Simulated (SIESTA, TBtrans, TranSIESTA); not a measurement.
# Transport through 4 layers of Rh in Ni(100), on the host's in-plane sites, part 3 of 4

Aim: the magnetoresistance of 4 layers of Rh in Ni(100), on the host's in-plane sites. The current runs along the third cell vector; the first and last atoms are layers of the leads.

SIESTA 5.4.2, TranSIESTA 5.4.2 and TBtrans 5.4.2; PBE, numerical atomic orbitals (SZP), PseudoDojo norm-conserving files converted to PSML; Green functions with half-infinite leads (the session's first sound run).

So far. Step 2 (Bulk run of the lead): SIESTA lists orbital radii in bohr. The longest on the lead's atoms, 6.17 bohr, is 3.26 Å, so two such orbitals overlap up to 6.53 Å; the nearest atoms of layers two apart are 8.97 Å apart. The projectors of the pseudopotentials let the Hamiltonian reach a little farther than the overlap. Step 3 (Self-consistent junction, 0 V, case parallel): The open region is not held to a fixed charge; it ends 8.8e-4 electron over neutrality, which is small.

### 4. Transmission at zero bias, case parallel

This step: PBE, numerical atomic orbitals (SZP), PseudoDojo norm-conserving files converted to PSML; open system by non-equilibrium Green functions (TBtrans 5.4.2).

T(E) comes from the Green function of the saved Hamiltonian with both leads attached, energy by energy.

TBT.fdf reads:

```
TS.Voltage 0 eV
%block TBT.k
  20 0 0 0.0
  0 20 0 0.0
  0 0 1 0.0
%endblock TBT.k
%block TBT.Contour.line
  from -1.02 eV to 1.02 eV
  delta 0.04 eV
  method mid-rule
%endblock TBT.Contour.line
TBT.T.Bulk true
TBT.DOS.Gf true
TBT.T.Eig 0
TBT.Elecs.Eta 0.0001 eV
%include DEV.fdf
```

Launch:

```console
$ OMP_NUM_THREADS=1 mpirun -n 4 tbtrans TBT.fdf > parallel.tbt0.out
```

The program printed:

```text
[set-up: chosen lines alone; mixer, timer, moment and ruler lines and repeats of a warning are left out throughout]
                           *  WELCOME TO TBtrans  *
reinit: Reading from file TBT.fdf
reinit: System Label: DEV
tbt: Number of transport k-points = 202
tbt: Electronic temperature (reference)             =  300.0000 K
tbt: No applied bias
tbt:           >> Electrodes <<
tbt: >> Left
tbt:   Chemical shift                               =    0.000000 eV
tbt:   Electronic temperature                       =  300.000000 K
tbt:   Electrode self-energy imaginary Eta          =  0.1000E-03 eV
tbt: >> Right
tbt:   Chemical shift                               =    0.000000 eV
tbt:   Electronic temperature                       =  300.000000 K
tbt:   Electrode self-energy imaginary Eta          =  0.1000E-03 eV
ts:              >> TBtrans contour <<
 Left principal cell is perfect!
 Right principal cell is perfect!
Region (8): [A]-device
  [ 5 -- 12 ]
  [ 1 -- 4 ]
  [ 5 -- 8 ]
  [ 13 -- 16 ]
  [ 9 -- 12 ]
Region (3): [TRI] device region
tbt: [memory] sum of electrode and sparse: 3.876 MB
tbt: Estimated file size of DEV.TBT_UP.nc: 8.303 MB
[...]
Currents (ensure entire Fermi function window):
Left -> Right, V [V] / I [A]:  0.00000     V /  0.00000     A
Left -> Right, V [V] / P [W]:  0.00000     V /  0.00000     W
[...]
tbt: Estimated file size of DEV.TBT_DN.nc: 8.303 MB
[...]
Currents (ensure entire Fermi function window):
Left -> Right, V [V] / I [A]:  0.00000     V /  0.00000     A
Left -> Right, V [V] / P [W]:  0.00000     V /  0.00000     W
```

The job ended after 73 s (4 MPI ranks of INTEL XEON PLATINUM 8581C at 2.10GHz (Emerald Rapids), shared host; peak memory 0.28 GiB).

Numbers from this step:

- transmission of spin up: 0.5657
- transmission of spin down: 1.425
- open channels, spin up: 0.8521
- open channels, spin down: 2.166
- conductance: 0.9603 G₀
- conductance per area: 1.20e15 S/m²

Each spin. Transmission against energy, zero at the Fermi level:

```
energy (eV)     up   down
     -1.000  0.973  0.933
     -0.920   1.03   1.06
     -0.800   1.02   1.14
     -0.760   1.06   1.20
     -0.720   1.04   1.19
     -0.600  0.696   1.20
     -0.520  0.472   1.21
     -0.440  0.527   1.15
     -0.360  0.612   1.19
     -0.320  0.584   1.19
     -0.240  0.521   1.25
     -0.160  0.508   1.28
     -0.040  0.529   1.33
      0.000  0.566   1.43
      0.040  0.560   1.38
      0.120  0.598   1.21
      0.160  0.561   1.07
      0.240  0.543  0.756
      0.320  0.532  0.747
      0.440  0.517  0.509
      0.520  0.541  0.566
      0.600  0.566  0.576
      0.720  0.565  0.585
      0.800  0.575  0.590
      0.920  0.580  0.599
      1.000  0.590  0.604
```

At the mean Fermi level; k in fractions of b1, b2. Transmission by k, spin up, the first 40 of 202 rows:

```
   k1    k2  weight         t
-0.45     0   0.005     1.322
 -0.4     0   0.005    0.9999
-0.35     0   0.005    0.9555
 -0.3     0   0.005    0.9998
-0.25     0   0.005    0.9988
 -0.2     0   0.005    0.9998
-0.15     0   0.005    0.9783
 -0.1     0   0.005    0.8986
-0.05     0   0.005    0.9951
    0     0  0.0025     0.733
  0.5     0  0.0025     1.406
-0.45  0.05   0.005     0.395
 -0.4  0.05   0.005    0.9895
-0.35  0.05   0.005    0.3087
 -0.3  0.05   0.005   0.02121
-0.25  0.05   0.005   0.03718
 -0.2  0.05   0.005  0.001366
-0.15  0.05   0.005    0.9156
 -0.1  0.05   0.005     0.854
-0.05  0.05   0.005      0.85
    0  0.05   0.005    0.9951
 0.05  0.05   0.005      0.85
  0.1  0.05   0.005     0.854
 0.15  0.05   0.005    0.9156
  0.2  0.05   0.005  0.001366
 0.25  0.05   0.005   0.03718
  0.3  0.05   0.005   0.02121
 0.35  0.05   0.005    0.3087
  0.4  0.05   0.005    0.9895
 0.45  0.05   0.005     0.395
  0.5  0.05   0.005  0.009502
-0.45   0.1   0.005     1.006
 -0.4   0.1   0.005    0.8001
-0.35   0.1   0.005     0.499
 -0.3   0.1   0.005    0.9998
-0.25   0.1   0.005    0.9996
 -0.2   0.1   0.005     0.998
-0.15   0.1   0.005    0.9982
 -0.1   0.1   0.005     0.582
-0.05   0.1   0.005     0.854
```

Mulliken DOS an atom, spin up over height of the atomic layer and energy from the Fermi level.

Ten even steps from '0' (0.1 states/eV) to '9' (13.7 states/eV), each cell a mean:
```
00000000
00000000
00000000
00000000
00000000
00000000
00000000
00000000
00000000
00000000
00000000
00000000
00000000
00000000
00000000
07699670
00000000
00000000
11000011
11000011
10000001
00000000
```
Columns: height of the atomic layer (Å) from 7.92 to 22.3 (not evenly spaced); rows upwards: energy from the Fermi level (eV) from -1 to 1.

At the mean Fermi level; k in fractions of b1, b2. Transmission by k, spin down, the first 40 of 202 rows:

```
   k1    k2  weight       t
-0.45     0   0.005  0.9849
 -0.4     0   0.005  0.8707
-0.35     0   0.005    2.23
 -0.3     0   0.005   1.963
-0.25     0   0.005   1.982
 -0.2     0   0.005   1.742
-0.15     0   0.005   1.174
 -0.1     0   0.005   1.994
-0.05     0   0.005   2.172
    0     0  0.0025   2.638
  0.5     0  0.0025   0.351
-0.45  0.05   0.005  0.9407
 -0.4  0.05   0.005   1.009
-0.35  0.05   0.005   2.131
 -0.3  0.05   0.005    1.96
-0.25  0.05   0.005   1.993
 -0.2  0.05   0.005   1.776
-0.15  0.05   0.005   1.189
 -0.1  0.05   0.005   1.815
-0.05  0.05   0.005   1.915
    0  0.05   0.005   2.172
 0.05  0.05   0.005   1.915
  0.1  0.05   0.005   1.815
 0.15  0.05   0.005   1.189
  0.2  0.05   0.005   1.776
 0.25  0.05   0.005   1.993
  0.3  0.05   0.005    1.96
 0.35  0.05   0.005   2.131
  0.4  0.05   0.005   1.009
 0.45  0.05   0.005  0.9407
  0.5  0.05   0.005  0.6692
-0.45   0.1   0.005   1.283
 -0.4   0.1   0.005   1.094
-0.35   0.1   0.005   1.983
 -0.3   0.1   0.005   1.962
-0.25   0.1   0.005   1.989
 -0.2   0.1   0.005   1.976
-0.15   0.1   0.005    1.03
 -0.1   0.1   0.005   1.757
-0.05   0.1   0.005   1.815
```

Mulliken DOS an atom, spin down over height of the atomic layer and energy from the Fermi level.

Ten even steps from '0' (0.16 states/eV) to '9' (1.80 states/eV), each cell a mean:
```
00000000
00000000
00000000
00111100
00100100
00211200
11222211
43322334
87433478
98433489
87433478
68333386
66333366
66233266
56222265
45222254
55233255
66233266
67333376
66233266
66333366
45233254
```
Columns: height of the atomic layer (Å) from 7.92 to 22.3 (not evenly spaced); rows upwards: energy from the Fermi level (eV) from -1 to 1.

Each spin. The open channels of the lead by energy, zero at the Fermi level:

```
energy (eV)     up   down
     -1.000   2.12   1.52
     -0.920   2.19   1.86
     -0.800   2.38   1.84
     -0.720   2.52   1.86
     -0.600   1.46   1.79
     -0.520  0.693   1.78
     -0.440  0.812   1.74
     -0.320  0.782   1.70
     -0.240  0.802   1.93
     -0.160  0.812   1.90
     -0.040  0.852   2.02
      0.000  0.852   2.17
      0.040  0.852   2.23
      0.160  0.842   2.14
      0.240  0.862   1.47
      0.320  0.882   1.26
      0.440  0.922  0.842
      0.520  0.922  0.812
      0.600  0.942  0.852
      0.720  0.942  0.852
      0.800  0.912  0.852
      0.920  0.912  0.922
      1.000  0.942  0.942
```

The conductance is 0.960 G0. By hand: With G0 = 2e²/h = 77.48 µS, G = 0.960 × 77.48 µS = 74.4 µS, a resistance of 13.4 kΩ a cell. Per area that is a resistance of 8.3e-4 Ω µm².

### 5. The second electrode, moments turned, case antiparallel

This step: PBE, numerical atomic orbitals (SZP), PseudoDojo norm-conserving files converted to PSML; periodic bulk run (SIESTA 5.4.2).

System of this step: principal layer of the right lead, moments turned. The cell holds 4 atoms: 4 Ni. Its edges and angles: a = 2.489 Å, b = 2.489 Å, c = 7.040 Å, α = 90.0°, β = 90.0°, γ = 90.0°. The structure's axis is c.

With opposed moments the two leads differ, so the upper one needs an electrode run of its own, started with the moments turned.

ELECR.fdf reads:

```
SystemLabel ELECR
NumberOfAtoms 4
NumberOfSpecies 2
%block ChemicalSpeciesLabel
  1 28 Ni
  2 45 Rh
%endblock ChemicalSpeciesLabel
LatticeConstant 1.0 Ang
%block LatticeVectors
  2.489016 0.000000 0.000000
  0.000000 2.489016 0.000000
  0.000000 0.000000 7.040000
%endblock LatticeVectors
AtomicCoordinatesFormat Ang
%block AtomicCoordinatesAndAtomicSpecies
  0.000000 0.000000 0.880000 1
  1.244508 1.244508 2.640000 1
  0.000000 0.000000 4.400000 1
  1.244508 1.244508 6.160000 1
%endblock AtomicCoordinatesAndAtomicSpecies
%block DM.InitSpin
  1 -0.70
  2 -0.70
  3 -0.70
  4 -0.70
%endblock DM.InitSpin
XC.Functional GGA
XC.Authors PBE
PAO.BasisSize SZP
PAO.EnergyShift 0.01 Ry
PAO.SplitNorm 0.15
Mesh.Cutoff 300 Ry
ElectronicTemperature 300 K
Spin polarized
MaxSCFIterations 200
SCF.MustConverge true
SCF.DM.Tolerance 0.0001
SCF.H.Tolerance 0.001 eV
SCF.Mixer.Method Pulay
SCF.Mixer.Weight 0.05
SCF.Mixer.History 10
WriteMullikenPop 1
%block kgrid.MonkhorstPack
  10 0 0 0.0
  0 10 0 0.0
  0 0 14 0.0
%endblock kgrid.MonkhorstPack
Diag.ParallelOverK true
TS.HS.Save true
TS.DE.Save true
```

Launch:

```console
$ OMP_NUM_THREADS=1 mpirun -n 4 siesta ELECR.fdf > antiparallel.lead2.out
```

The program printed:

```text
[set-up: chosen lines alone; mixer, timer, moment and ruler lines and repeats of a warning are left out throughout]
                           *  WELCOME TO SIESTA  *
reinit: Reading from file ELECR.fdf
reinit: System Label: ELECR
Semicore shell(s) with  8 electrons included in the valence for Ni
Semicore shell(s) with  8 electrons included in the valence for Rh
# WARNING: This information might be incomplete!
siesta: System type = bulk
initatomlists: Number of atoms, orbitals, and projectors:      4    52    72
redata: Spin configuration                          = collinear
redata: Mesh Cutoff                                 =   300.0000 Ry
redata: Max. number of SCF Iter                     =      200
Total number of electrons:    72.000000
siesta: k-grid: Number of k-points = 760
Attempting to read DM from file... Failed...
InitMesh: MESH = 30 x 30 x 80 = 72000
InitMesh: Mesh cutoff (required, used) =   300.000   356.892 Ry
[...]
iscf     Eharris(eV)        E_KS(eV)     FreeEng(eV)     dDmax    Ef(eV) dHmax(eV)
   scf:    1   -18248.703013   -18252.026100   -18252.039744  0.908164 -0.916941  7.677643
   scf:    2   -18253.702523   -18252.880532   -18252.894168  0.014430 -1.164714  6.784285
   scf:    3   -18256.799280   -18255.809264   -18255.823765  0.093907 -2.998150  0.242805
   scf:    4   -18255.819510   -18255.817634   -18255.832053  0.004848 -2.897383  0.325389
   scf:    5   -18255.831661   -18255.824509   -18255.838872  0.006360 -2.911064  0.051018
   scf:    6   -18255.824750   -18255.824633   -18255.838987  0.000259 -2.914185  0.040315
   scf:    7   -18255.825519   -18255.825062   -18255.839327  0.002110 -2.923123  0.009734
   scf:    8   -18255.825131   -18255.825093   -18255.839339  0.000795 -2.921376  0.008834
   scf:    9   -18255.825100   -18255.825097   -18255.839343  0.000058 -2.920110  0.004997
mix: Pulay -- inversion failed, > SVD [rank/size] 5 / 8
   scf:   10   -18255.825090   -18255.825093   -18255.839344  0.000164 -2.919888  0.002956
   scf:   11   -18255.825094   -18255.825094   -18255.839344  0.000005 -2.919818  0.002788
   scf:   12   -18255.825096   -18255.825095   -18255.839344  0.000023 -2.919805  0.003023
   scf:   13   -18255.825112   -18255.825103   -18255.839345  0.000098 -2.918425  0.000129
SCF Convergence by DM+H criterion
max |DM_out - DM_in|         :     0.0000977858
max |H_out - H_in|      (eV) :     0.0001291714
SCF cycle converged after 13 iterations
[...]
siesta: E_KS(eV) =           -18255.8251
[...]
Max    0.000000    constrained
[...]
siesta: Final energy (eV):
siesta:  Band Struct. =   -2652.409675
siesta:       Kinetic =    8688.306916
siesta:       Hartree =    5145.211724
siesta:         Edftu =       0.000000
siesta:       Eso     =       0.000000
siesta:    Ext. field =       0.000000
siesta:         Exch. =   -2220.614639
siesta:         Corr. =    -120.527815
siesta:     Bulk bias =       0.000000
siesta:   Exch.-corr. =   -2341.142454
siesta:  Ion-electron =  -19203.672607
siesta:       Ion-ion =  -10544.528682
siesta:       Ekinion =       0.000000
siesta: D3 dispersion =       0.000000
siesta:         Total =  -18255.825103
siesta:         Fermi =      -2.918425
[...]
WARNING: BASIS_ENTHALPY and BASIS_HARRIS_ENTHALPY files are deprecated. They will be removed in future releases.
[...]
Mulliken Atomic Populations:
Atom #   charge [q] valence [e]      Sz [e]  Species
     1     0.000000   18.000000   -0.715167  Ni
     2     0.000000   18.000000   -0.715167  Ni
     3    -0.000000   18.000000   -0.715167  Ni
     4    -0.000000   18.000000   -0.715167  Ni
-------------------------------------------
 Total    -0.000000               -2.860668
[...]
Job completed
Job completed
```

Wall time 15 s (4 MPI ranks); peak memory 0.72 GiB.

This step gave:

```yaml
orbitals: 52
```

Mulliken moment by atom:

```
atom  Mulliken moment (μB)
 Ni1                -0.716
 Ni2                -0.716
 Ni3                -0.716
 Ni4                -0.716
```

(Continued in part 4 of 4.)

[Logs are printed without paths, hosts, clocks, repeated set-up lines and the standing remarks that a program may print on its own settings, such as how far it seeks lower states.]

[Hosts, paths, dates, database ids (printed as entryN), source tags and the programs' standing remarks are cut or masked in the printed files.]

[The hand estimate by Mott's formula is printed only where it lies within 25 % of the full integral.]
